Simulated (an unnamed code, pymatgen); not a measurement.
## What does CaPd2N2 look like in a diffractometer?

Space group I4/mmm (no. 139), a = 3.7664 Å, c = 9.9769 Å.

```csv
site,atom,x,y,z
4d,Pd,1/2,0,1/4
2a,Ca,0,0,0
4e,N,1/2,1/2,0.0616
```

The structure is made up (other elements in a known structure type) and was relaxed with DFT (r2SCAN) in that symmetry; it need not be stable.

Q: Which lines appear with neutrons of λ = 1.225 Å between 10° and 60°, and how strong are they (lines of intensity 0.1 or more; isotropic B of 1.26 Å² (Pd), 1.4 Å² (Ca) and 1.46 Å² (N))?

```
2θ (°)   d (Å)      I  hkl
14.106  4.9884    5.3  002
20.021  3.5237   42.0  101
26.592  2.6632    9.7  110
28.431  2.4942    9.2  004
28.446  2.4929    1.0  103
30.224  2.3494  100.0  112
37.961  1.8832   42.4  200
39.321  1.8205    2.9  114
40.654  1.7632    7.5  105
40.687  1.7618    2.2  202
43.228  1.6628    5.1  006
43.281  1.6609   16.0  211
48.101  1.5029   11.8  204
48.110  1.5026    0.6  213
51.476  1.4105    0.6  116
54.708  1.3330   13.8  107
54.770  1.3316   18.6  220
56.832  1.2871    7.0  215
56.858  1.2866    0.9  222
58.865  1.2465   10.1  206
58.907  1.2456    3.9  301
```

The strongest lines are 112 at 30.22°, 200 at 37.96° and 101 at 20.02°. Calculated with pymatgen: kinematic powder neutron diffraction, constant wavelength, bound coherent scattering lengths of natural elements, Lorentz factor 1/(sin² θ cos θ), nuclear scattering alone.

Intensity goes as |F|² × multiplicity × Lorentz factor, with F = Σ b exp(−B s²) × Σ exp 2πi(hx + ky + lz) over the elements, s = sin θ/λ (b in fm):

| hkl | s (Å⁻¹) | Pd: b·T × phase sum | Ca: b·T × phase sum | N: b·T × phase sum | abs F | m | L | I |
| --- | --- | --- | --- | --- | --- | --- | --- | --- |
| 112 | 0.213 | 5.58 × (4.00) | 4.41 × (2.00) | 8.76 × (2.86) | 56.2 | 8 | 15.2 | 100.0 |
| 103 | 0.201 | 5.62 × (0.00) | 4.44 × (2.00) | 8.83 × (-1.60) | 5.2 | 8 | 17.1 | 1.0 |
| 105 | 0.284 | 5.34 × (0.00) | 4.20 × (2.00) | 8.32 × (1.42) | 20.2 | 8 | 8.8 | 7.5 |

For 112, |F| is 85 % of what all atoms in phase would give; for 103 it is 8 %.

Measured cost of the runs behind these results (CaPd2N2), all on 4 threads of Intel Xeon 6975P-C (Granite Rapids), shared host:

| program | run | level | atoms | k-mesh | cutoff | wall time |
| --- | --- | --- | --- | --- | --- | --- |
| pymatgen | neutron powder pattern | – | – | – | – | 1.2 s |
| unnamed code | cell relaxation | r2SCAN | 5 | 9×9×9 | 500 eV | 66 s |

[Logs are printed without paths, hosts, clocks, repeated set-up lines and the standing remarks that a program may print on its own settings, such as how far it seeks lower states.]

[A formula made up here can match a known compound.]
